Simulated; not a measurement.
### Ti7Mo (Mo on 12 % of the Ti sites, one arrangement): core-level shifts

Symmetry: C2/m, No. 12, monoclinic system. Conventional cell: a = 9.250 Å, b = 10.933 Å, c = 6.922 Å, α = 90.00°, β = 131.52°, γ = 90.00°. Ti has 1 Mo at 2.65 Å and 11 Ti at 2.72 to 2.98 Å nearest. Nearest to Ti lie 10 Ti at 2.66 to 2.98 Å and 2 Mo at 2.95 to 2.96 Å. Nearest to Ti lie 10 Ti at 2.66 to 2.96 Å and 2 Mo at 2.92 to 2.96 Å. Nearest to Ti lie 1 Mo at 2.65 Å and 11 Ti at 2.77 to 2.93 Å. Nearest to Mo lie 11 Ti at 2.65 to 2.96 Å and 1 Mo at 2.68 Å. It derives from Ti. Farther neighbours are not listed.

```yaml
method: DFT, PBEsol, plane-wave PAW, default files, scalar-relativistic
program: unnamed code
settings_of_one_run: cutoff 420 eV, 6×6×6 k-mesh, Fermi-Dirac occupations, smearing width 0.08 eV, photon energies (21.2, 40.8, 1486.7, 5414.7) eV, gaussian fwhm 0.35 eV, lorentzian fwhm at zero 0.05 eV, sample temperature 300 K, light linear, analyser angle 10 deg from the beam (unpolarised) or the polarisation (linear), emission gaussian fwhm 0.5 eV, DOS method Gaussian, spectral half width 0.05 eV, supercell matrix ([-1, 1, 1], [-1, 1, -1], [-2, -2, 1]), paw, PAW set soft 2
cost: 3 runs, 39 min in all on 4 threads of AMD EPYC (Zen 3), shared host (the runs of this entry)
notes: In doubt: the core-hole state may not be the lowest (in some of the runs), which bears on core levels.
spread_of_the_ti_level_over_the_listed_sites: 0.04 eV
spread_of_the_mo_level_over_the_listed_sites: 0.00 eV
strongest_listed_peak_within_13_ev_of_the_zero_at_1486p7_ev: 2.8 eV binding, mostly Mo 4d
strongest_listed_peak_within_13_ev_of_the_zero_at_21p2_ev: 0.8 eV binding, mostly Ti 3d
ti_3d_centre_of_the_filled_part: -1.32 eV (3.0 states an atom)
mo_4d_centre_of_the_filled_part: -1.90 eV (5.4 states an atom)
```

Over the listed sites the core levels spread as follows: Ti 0.04 eV and Mo 0.00 eV. In the main run, from 1486.7 eV towards hard X-rays the Ti 4s share grows by 35 points, as its cross section falls more slowly with photon energy than those of the shells it gains on.

[Logs are printed without paths, hosts, clocks, repeated set-up lines and the standing remarks that a program may print on its own settings, such as how far it seeks lower states.]

[Hosts, paths, dates, database ids (printed as entryN), source tags and the programs' standing remarks are cut or masked in the printed files.]

[Maps of the electrostatic potential energy from the program leave out the sawtooth potential of an applied field or a dipole correction, so their vacuum need not be flat; work functions include it.]
